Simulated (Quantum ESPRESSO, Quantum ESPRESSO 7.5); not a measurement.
# 1T-MgF2, 1 layer: k-mesh convergence

Aim: how far one choice must go before the vacuum level and the energy of 1T-MgF2, 1 layer stand still, and what it costs.

Method: plane-wave DFT, PBE, GBRV ultrasoft pseudopotentials, in Quantum ESPRESSO 7.5.

## Step 1: Set-up

The cell holds 3 atoms: 2 F and 1 Mg. Its edges and angles: a = 3.100 Å, b = 3.100 Å, c = 18.789 Å, α = 90.0°, β = 90.0°, γ = 120.0°. It derives from MgF2. Vacuum lies along c.

This sheet is a model structure: its symmetry is held, and its stability is not tested here.

## Step 2: Ground state: 24×24×1 points

The first run is the reference of the series.

c0.in reads:

```
&control
  prefix = 'c0'
  outdir = './out'
  pseudo_dir = './pseudo'
  calculation = 'scf'
  tprnfor = .true.
/
&system
  ibrav = 0
  nat = 3
  ntyp = 2
  ecutwfc = 40
  ecutrho = 200
  occupations = 'smearing'
  smearing = 'fd'
  degauss = 0.004
  assume_isolated = 'esm'
  esm_bc = 'bc1'
/
&electrons
  conv_thr = 1e-07
  mixing_beta = 0.4
  electron_maxstep = 120
  mixing_mode = 'local-TF'
/
ATOMIC_SPECIES
  F   18.9984  f_pbe_v1.4.uspp.F.UPF
  Mg  24.3050  mg_pbe_v1.4.uspp.F.UPF
CELL_PARAMETERS angstrom
  3.10000000000000 0.00000000000000 0.00000000000000
  -1.55000000000000 2.68467875173176 0.00000000000000
  0.00000000000000 0.00000000000000 18.78885438199983
ATOMIC_POSITIONS crystal
  F   0.666666666667 0.333333333333 -0.047604136624
  Mg  0.000000000000 0.000000000000 0.000000000000
  F   0.333333333333 0.666666666667 0.047604136624
K_POINTS automatic
  24 24 1 0 0 0
```

Command:

```
OMP_NUM_THREADS=1 mpirun -n 4 pw.x -nk 4 -in c0.in > c0.out
```

Log:

```text
Program PWSCF v.7.5 starts
[citation notice left out]

     Parallel version (MPI & OpenMP), running on       4 processor cores
     Number of MPI processes:                 4
     Threads/MPI process:                     1

     MPI processes distributed on     1 nodes
[...]
Current dimensions of program PWSCF are:
     Max number of different atomic species (ntypx) = 10
     Max number of k-points (npk) =  40000
     Max angular momentum in pseudopotentials (lmaxx) =  4
     Message from routine setup:
     using ibrav=0 with symmetry is DISCOURAGED, use correct ibrav instead

     K-points division:     npool     =       4
     Subspace diagonalization in iterative solution of the eigenvalue problem:
     a serial algorithm will be used

     G-vector sticks info
     --------------------
     sticks:   dense  smooth     PW     G-vecs:    dense   smooth      PW
     Sum         475     379    121                50325    36125    6307

     Using Slab Decomposition

     bravais-lattice index     =            0
     lattice parameter (alat)  =       5.8582  a.u.
     unit-cell volume          =    1055.2392 (a.u.)^3
     number of atoms/cell      =            3
     number of atomic types    =            2
     number of electrons       =        24.00
     number of Kohn-Sham states=           16
     kinetic-energy cutoff     =      40.0000  Ry
     charge density cutoff     =     200.0000  Ry
     scf convergence threshold =      1.0E-07
     mixing beta               =       0.4000
     number of iterations used =            8  local-TF  mixing
     Exchange-correlation=  SLA  PW   PBX  PBC
                           (   1   4   3   4   0   0   0)

     Effective Screening Medium Method
     =================================
     Boundary Conditions: Vacuum-Slab-Vacuum
     total charge in unit cell        =   0.0000
     grid points for fit at edges     =        4

     celldm(1)=   5.858151  celldm(2)=   0.000000  celldm(3)=   0.000000
     celldm(4)=   0.000000  celldm(5)=   0.000000  celldm(6)=   0.000000

     crystal axes: (cart. coord. in units of alat)
               a(1) = (   1.000000   0.000000   0.000000 )
               a(2) = (  -0.500000   0.866025   0.000000 )
               a(3) = (   0.000000   0.000000   6.060921 )

     reciprocal axes: (cart. coord. in units 2 pi/alat)
               b(1) = (  1.000000  0.577350 -0.000000 )
               b(2) = (  0.000000  1.154701  0.000000 )
               b(3) = (  0.000000 -0.000000  0.164991 )

     PseudoPot. # 1 for F  read from file:
     ./pseudo/f_pbe_v1.4.uspp.F.UPF
     Pseudo is Ultrasoft, Zval =  7.0
     Generated by new atomic code, or converted to UPF format
     Using radial grid of  799 points,  4 beta functions with:
                l(1) =   0
                l(2) =   0
                l(3) =   1
                l(4) =   1
     Q(r) pseudized with  8 coefficients,  rinner =    0.950   0.950   0.950

     PseudoPot. # 2 for Mg read from file:
     ./pseudo/mg_pbe_v1.4.uspp.F.UPF
     Pseudo is Ultrasoft, Zval = 10.0
     Generated by new atomic code, or converted to UPF format
     Using radial grid of  821 points,  7 beta functions with:
                l(1) =   0
                l(2) =   0
                l(3) =   0
                l(4) =   1
                l(5) =   1
                l(6) =   2
                l(7) =   2
     Q(r) pseudized with  8 coefficients,  rinner =    1.200   1.200   1.200
                                                       1.200   1.200

     atomic species   valence    mass     pseudopotential
     F                 7.00    18.99840     F ( 1.00)
     Mg               10.00    24.30500     Mg( 1.00)

     12 Sym. Ops., with inversion, found

   Cartesian axes

     site n.     atom                  positions (alat units)
         1        F      tau(   1) = (   0.5000000   0.2886751  -0.2885249  )
         2        Mg     tau(   2) = (   0.0000000   0.0000000   0.0000000  )
         3        F      tau(   3) = (  -0.0000000   0.5773503   0.2885249  )

     number of k points=    61  Fermi-Dirac smearing, width (Ry)=  0.0040
                       cart. coord. in units 2pi/alat
        k(    1) = (   0.0000000   0.0000000   0.0000000), wk =   0.0034722
        k(    2) = (   0.0000000   0.0481125   0.0000000), wk =   0.0208333
        k(    3) = (   0.0000000   0.0962250   0.0000000), wk =   0.0208333
        k(    4) = (   0.0000000   0.1443376   0.0000000), wk =   0.0208333
        k(    5) = (   0.0000000   0.1924501   0.0000000), wk =   0.0208333
        k(    6) = (   0.0000000   0.2405626   0.0000000), wk =   0.0208333
        k(    7) = (   0.0000000   0.2886751   0.0000000), wk =   0.0208333
        k(    8) = (   0.0000000   0.3367877   0.0000000), wk =   0.0208333
        k(    9) = (   0.0000000   0.3849002   0.0000000), wk =   0.0208333
        k(   10) = (   0.0000000   0.4330127   0.0000000), wk =   0.0208333
[...]
k(   61) = (   0.3333333   0.5773503   0.0000000), wk =   0.0069444

     Dense  grid:    50325 G-vectors     FFT dimensions: (  27,  27, 160)

     Smooth grid:    36125 G-vectors     FFT dimensions: (  24,  24, 144)

     Estimated max dynamical RAM per process >      95.02 MB

     Estimated total dynamical RAM >     343.23 MB

     Initial potential from superposition of free atoms

     starting charge      23.6998, renormalised to      24.0000

     negative rho (up, down):  5.273E-04 0.000E+00
     Starting wfcs are   13 randomized atomic wfcs +    3 random wfcs

     total cpu time spent up to now is        1.6 secs

     per-process dynamical memory:    51.8 Mb

     Self-consistent Calculation

     iteration #  1     ecut=    40.00 Ry     beta= 0.40
     Davidson diagonalization with overlap
     c_bands:  1 eigenvalues not converged
     c_bands:  1 eigenvalues not converged
     c_bands:  1 eigenvalues not converged
     c_bands:  1 eigenvalues not converged
     c_bands:  1 eigenvalues not converged
     c_bands:  1 eigenvalues not converged
     c_bands:  1 eigenvalues not converged
     c_bands:  1 eigenvalues not converged
     c_bands:  1 eigenvalues not converged
     c_bands:  1 eigenvalues not converged
     c_bands:  1 eigenvalues not converged
     ethr =  1.00E-02,  avg # of iterations = 17.9

     negative rho (up, down):  2.162E-05 0.000E+00

     total cpu time spent up to now is        7.5 secs

     total energy              =    -222.98413489 Ry
     estimated scf accuracy    <       0.26447131 Ry

     iteration #  2     ecut=    40.00 Ry     beta= 0.40
[...]
total energy              =    -222.99246552 Ry
     estimated scf accuracy    <       0.01693814 Ry

     iteration #  4     ecut=    40.00 Ry     beta= 0.40
[...]
c_bands:  1 eigenvalues not converged
     c_bands:  2 eigenvalues not converged
     c_bands:  1 eigenvalues not converged
     c_bands:  2 eigenvalues not converged
     c_bands:  3 eigenvalues not converged
     c_bands:  1 eigenvalues not converged
     c_bands:  1 eigenvalues not converged
     c_bands:  2 eigenvalues not converged
     c_bands:  2 eigenvalues not converged
     c_bands:  1 eigenvalues not converged
     c_bands:  1 eigenvalues not converged
[...]
negative rho (up, down):  3.548E-07 0.000E+00

[...]
total energy              =    -222.99251043 Ry
     estimated scf accuracy    <       0.00907728 Ry

     iteration #  5     ecut=    40.00 Ry     beta= 0.40
[...]
c_bands:  1 eigenvalues not converged
     c_bands:  1 eigenvalues not converged
     c_bands:  1 eigenvalues not converged
[...]
negative rho (up, down):  2.010E-07 0.000E+00

[...]
total energy              =    -222.99387867 Ry
     estimated scf accuracy    <       0.01913250 Ry

     iteration #  6     ecut=    40.00 Ry     beta= 0.40
[...]
negative rho (up, down):  1.318E-07 0.000E+00

[...]
total energy              =    -222.99222103 Ry
     estimated scf accuracy    <       0.00650267 Ry

     iteration #  7     ecut=    40.00 Ry     beta= 0.40
[...]
c_bands:  1 eigenvalues not converged
[...]
negative rho (up, down):  2.023E-07 0.000E+00

[...]
total energy              =    -222.99286001 Ry
     estimated scf accuracy    <       0.00064975 Ry

     iteration #  8     ecut=    40.00 Ry     beta= 0.40
[...]
c_bands:  1 eigenvalues not converged
     c_bands:  2 eigenvalues not converged
     c_bands:  2 eigenvalues not converged
     c_bands:  2 eigenvalues not converged
     c_bands:  1 eigenvalues not converged
     c_bands:  3 eigenvalues not converged
     c_bands:  1 eigenvalues not converged
     c_bands:  2 eigenvalues not converged
     c_bands:  1 eigenvalues not converged
     c_bands:  2 eigenvalues not converged
     c_bands:  3 eigenvalues not converged
     c_bands:  3 eigenvalues not converged
     c_bands:  2 eigenvalues not converged
     c_bands:  2 eigenvalues not converged
     c_bands:  2 eigenvalues not converged
[...]
negative rho (up, down):  9.789E-06 0.000E+00

[...]
total energy              =    -222.99333892 Ry
     estimated scf accuracy    <       0.00157164 Ry

     iteration #  9     ecut=    40.00 Ry     beta= 0.40
[...]
c_bands:  1 eigenvalues not converged
     c_bands:  1 eigenvalues not converged
     c_bands:  2 eigenvalues not converged
     c_bands:  1 eigenvalues not converged
     c_bands:  1 eigenvalues not converged
     c_bands:  1 eigenvalues not converged
     c_bands:  2 eigenvalues not converged
     c_bands:  1 eigenvalues not converged
     c_bands:  1 eigenvalues not converged
[...]
negative rho (up, down):  1.443E-05 0.000E+00

[...]
total energy              =    -222.99367663 Ry
     estimated scf accuracy    <       0.00004886 Ry

     iteration # 10     ecut=    40.00 Ry     beta= 0.40
[...]
c_bands:  1 eigenvalues not converged
     c_bands:  1 eigenvalues not converged
     c_bands:  1 eigenvalues not converged
     c_bands:  1 eigenvalues not converged
     c_bands:  1 eigenvalues not converged
     c_bands:  2 eigenvalues not converged
     c_bands:  1 eigenvalues not converged
[...]
negative rho (up, down):  1.477E-04 0.000E+00

[...]
total energy              =    -222.99359700 Ry
     estimated scf accuracy    <       0.00003287 Ry

     iteration # 11     ecut=    40.00 Ry     beta= 0.40
[...]
c_bands:  1 eigenvalues not converged
     c_bands:  1 eigenvalues not converged
[...]
negative rho (up, down):  3.325E-04 0.000E+00

[...]
total energy              =    -222.99351379 Ry
     estimated scf accuracy    <       0.00027751 Ry

     iteration # 12     ecut=    40.00 Ry     beta= 0.40
[...]
c_bands:  2 eigenvalues not converged
     c_bands:  1 eigenvalues not converged
     c_bands:  2 eigenvalues not converged
[...]
negative rho (up, down):  2.576E-04 0.000E+00

[...]
total energy              =    -222.99341325 Ry
     estimated scf accuracy    <       0.00014304 Ry

     iteration # 13     ecut=    40.00 Ry     beta= 0.40
[...]
negative rho (up, down):  2.222E-04 0.000E+00

[...]
total energy              =    -222.99346593 Ry
     estimated scf accuracy    <       0.00004582 Ry

     iteration # 14     ecut=    40.00 Ry     beta= 0.40
[...]
negative rho (up, down):  2.315E-04 0.000E+00

[...]
End of self-consistent calculation

          k = 0.0000 0.0000 0.0000 (  4469 PWs)   bands (ev):

   -80.3008 -47.1041 -47.0518 -47.0518 -29.9182 -28.9366 -11.5523 -10.7972
   -10.7972 -10.0346 -10.0346  -9.8816  -2.0777  -0.7405  -0.2247   0.6617

          k = 0.0000 0.0481 0.0000 (  4479 PWs)   bands (ev):

   -80.3008 -47.1039 -47.0528 -47.0520 -29.9101 -28.9376 -11.5514 -10.8428
   -10.8037 -10.0610 -10.0373  -9.8551  -2.0197  -0.7064  -0.1827   0.6969

          k = 0.0000 0.0962 0.0000 (  4453 PWs)   bands (ev):

   -80.3006 -47.1033 -47.0556 -47.0525 -29.8860 -28.9406 -11.5510 -10.9627
   -10.8226 -10.1339 -10.0453  -9.7912  -1.8496  -0.6047  -0.0749   0.8013

          k = 0.0000 0.1443 0.0000 (  4472 PWs)   bands (ev):

   -80.3003 -47.1025 -47.0602 -47.0534 -29.8472 -28.9459 -11.5588 -11.1265
   -10.8523 -10.2339 -10.0583  -9.7180  -1.5807  -0.4364   0.1132   1.0032

          k = 0.0000 0.1925 0.0000 (  4480 PWs)   bands (ev):

   -80.2999 -47.1013 -47.0661 -47.0545 -29.7955 -28.9537 -11.5898 -11.3071
   -10.8903 -10.3328 -10.0757  -9.6551  -1.2273  -0.2009   0.3694   1.2319

          k = 0.0000 0.2406 0.0000 (  4480 PWs)   bands (ev):

   -80.2994 -47.1000 -47.0729 -47.0558 -29.7332 -28.9644 -11.6739 -11.4703
   -10.9334 -10.4034 -10.0965  -9.6127  -0.8063   0.0997   0.7060   1.5546

[...]
the Fermi energy is    -5.1293 ev

!    total energy              =    -222.99347594 Ry
     estimated scf accuracy    <       0.00000005 Ry
     smearing contrib. (-TS)   =       0.00000000 Ry
     internal energy E=F+TS    =    -222.99347594 Ry

     The total energy is F=E-TS. E is the sum of the following terms:
     one-electron contribution =     285.55968947 Ry
     hartree contribution      =    -144.81661631 Ry
     xc contribution           =     -35.91328510 Ry
     ewald contribution        =    -327.82326401 Ry

     convergence has been achieved in  14 iterations

     Forces acting on atoms (cartesian axes, Ry/au):

     atom    1 type  1   force =    -0.00000000    0.00000000   -0.02033761
     atom    2 type  2   force =    -0.00000000    0.00000000    0.00000000
     atom    3 type  1   force =     0.00000000   -0.00000000    0.02033761

     Total force =     0.028762     Total SCF correction =     0.000246

[...]
=------------------------------------------------------------------------------=
   JOB DONE.
=------------------------------------------------------------------------------=
```

The job ended after 77 s (4 MPI ranks of Arm Neoverse N1, shared host; peak memory 0.53 GiB).

This step gave:

| Quantity | Value |
| --- | --- |
| free energy | -3033.9808 eV |
| Fermi energy | -5.129 eV |
| valence top, on the run's zero | -9.579 eV |
| conduction bottom, on the run's zero | -2.078 eV |
| gap by band count | 7.501 eV |
| vacuum line at the lower end of the cell, over the valence top | 9.579 eV |
| vacuum line at the upper end of the cell, over the valence top | 9.579 eV |

Electrostatic potential energy of an electron; zero at the highest filled level of the SCF mesh. The potential energy, planar mean by z:

```tsv
z (Å)	potential energy, planar mean (eV)
-9.0	9.58
-8.5	9.58
-8.0	9.58
-7.5	9.58
-7.0	9.58
-6.5	9.58
-6.0	9.58
-5.5	9.58
-5.0	9.58
-4.5	9.58
-4.0	9.58
-3.5	9.58
-3.0	9.57
-2.5	9.53
-2.0	9.25
-1.5	7.14
-1.0	-2.01
-0.5	-3.55
0.0	-6.86
0.5	-3.55
1.0	-2.01
1.5	7.14
2.0	9.25
2.5	9.53
3.0	9.57
3.5	9.58
4.0	9.58
4.5	9.58
5.0	9.58
5.5	9.58
6.0	9.58
6.5	9.58
7.0	9.58
7.5	9.58
8.0	9.58
8.5	9.58
9.0	9.58
```

The program's own clock; routines nest. Time by routine:

```tsv
routine	wall time (s)	calls
PWSCF	76.36	1
electrons	74.36	1
c_bands	60.33	14
cegterg	50.87	224
h_psi	39.68	2613
fftw	36.2	32832
vloc_psi	35.41	2613
sum_band	6.55	14
mix_rho	5.09	14
ffts	2.98	1628
calbec	2.59	2901
h_psi:calbec	2.07	2613
add_vuspsi	2.06	2613
s_psi	1.99	2613
```

The vacuum levels are read from the outermost 0.7 Å of the cell on either side.

The run needed 14 iterations to bring the estimated error under 1e-07 Ry; the largest force on any atom, held or free, is 0.52 eV/Å.

Inside the slab this potential holds the local part of the pseudopotentials, which can be repulsive at the nuclei; only its value in the vacuum has a meaning of its own.

## Step 3: Ground state: 17×17×1 points

c1.in is the input of step 2 with these lines changed:

```diff
@@ -1,3 +1,3 @@
 &control
-  prefix = 'c0'
+  prefix = 'c1'
   outdir = './out'
@@ -37,2 +37,2 @@
 K_POINTS automatic
-  24 24 1 0 0 0
+  17 17 1 0 0 0
```

Command:

```
OMP_NUM_THREADS=1 mpirun -n 4 pw.x -nk 4 -in c1.in > c1.out
```

Log:

```text
[banner, memory and clock lines left out]
Program PWSCF v.7.5 starts
[...]
Message from routine setup:
[...]
number of electrons       =        24.00
     number of Kohn-Sham states=           16
     kinetic-energy cutoff     =      40.0000  Ry
     charge density cutoff     =     200.0000  Ry
[...]
number of k points=    33  Fermi-Dirac smearing, width (Ry)=  0.0040
[...]
Dense  grid:    50325 G-vectors     FFT dimensions: (  27,  27, 160)
[...]
negative rho (up, down):  5.273E-04 0.000E+00
     Starting wfcs are   13 randomized atomic wfcs +    3 random wfcs
[...]
negative rho (up, down):  2.113E-05 0.000E+00
[...]
estimated scf accuracy    <       0.26408891 Ry
[...]
negative rho (up, down):  1.234E-07 0.000E+00
[...]
estimated scf accuracy    <       0.10907901 Ry
[...]
negative rho (up, down):  4.999E-08 0.000E+00
[...]
estimated scf accuracy    <       0.01733661 Ry
[...]
negative rho (up, down):  3.884E-07 0.000E+00
[...]
estimated scf accuracy    <       0.00938194 Ry
[...]
negative rho (up, down):  1.978E-07 0.000E+00
[...]
estimated scf accuracy    <       0.02140513 Ry
[...]
negative rho (up, down):  9.824E-08 0.000E+00
[...]
estimated scf accuracy    <       0.00793589 Ry
[...]
negative rho (up, down):  1.246E-07 0.000E+00
[...]
estimated scf accuracy    <       0.00141358 Ry
[...]
negative rho (up, down):  2.669E-06 0.000E+00
[...]
estimated scf accuracy    <       0.00168503 Ry
[...]
negative rho (up, down):  4.058E-06 0.000E+00
[...]
estimated scf accuracy    <       0.00028048 Ry
[...]
negative rho (up, down):  4.273E-04 0.000E+00
[...]
estimated scf accuracy    <       0.00018304 Ry
[...]
negative rho (up, down):  3.056E-04 0.000E+00
[...]
estimated scf accuracy    <       0.00096414 Ry
[...]
negative rho (up, down):  2.533E-04 0.000E+00
[...]
estimated scf accuracy    <       0.00051004 Ry
[...]
negative rho (up, down):  2.173E-04 0.000E+00
[...]
estimated scf accuracy    <       0.00000073 Ry
[...]
negative rho (up, down):  2.287E-04 0.000E+00
[...]
estimated scf accuracy    <       0.00000213 Ry
[...]
negative rho (up, down):  2.316E-04 0.000E+00
[...]
the Fermi energy is    -5.1543 ev
!    total energy              =    -222.99347505 Ry
     estimated scf accuracy    <          9.1E-09 Ry
     smearing contrib. (-TS)   =       0.00000000 Ry
     internal energy E=F+TS    =    -222.99347505 Ry
[...]
one-electron contribution =     285.56108823 Ry
     hartree contribution      =    -144.81741493 Ry
     xc contribution           =     -35.91388434 Ry
     ewald contribution        =    -327.82326401 Ry
     convergence has been achieved in  15 iterations
[...]
Total force =     0.029307     Total SCF correction =     0.000160
[...]
```

Wall time 50 s (4 MPI ranks); peak memory 0.36 GiB; 3.3 min of CPU time.

Numbers from this step:

```
Fermi energy                                                   : -5.154 eV
valence top, on the run's zero                                 : -9.577 eV
conduction bottom, on the run's zero                           : -2.076 eV
vacuum line at the lower end of the cell, over the valence top : 9.577 eV
vacuum line at the upper end of the cell, over the valence top : 9.577 eV
```

The program's own clock; routines nest. Time by routine:

```tsv
routine	wall time (s)	calls
PWSCF	49.15	1
electrons	47.56	1
c_bands	34.78	15
cegterg	30.18	135
h_psi	23.56	1562
fftw	21.53	19380
vloc_psi	21.02	1562
mix_rho	5.59	15
sum_band	4.64	15
ffts	3.27	1753
calbec	1.53	1733
newd	1.52	16
h_psi:calbec	1.23	1562
add_vuspsi	1.22	1562
```

Counted from each run's own zero (the valence top), the vacuum level differs from the first run's by -2 meV.

(Part 1 of 2 ends here.)

[Logs are printed without paths, hosts, clocks, repeated set-up lines and the standing remarks that a program may print on its own settings, such as how far it seeks lower states.]

[Hosts, paths, dates, database ids (printed as entryN), source tags and the programs' standing remarks are cut or masked in the printed files.]

[Maps of the electrostatic potential energy from the unnamed code leave out the sawtooth potential of an applied field or a dipole correction, so their vacuum need not be flat; planar profiles and work functions include it.]
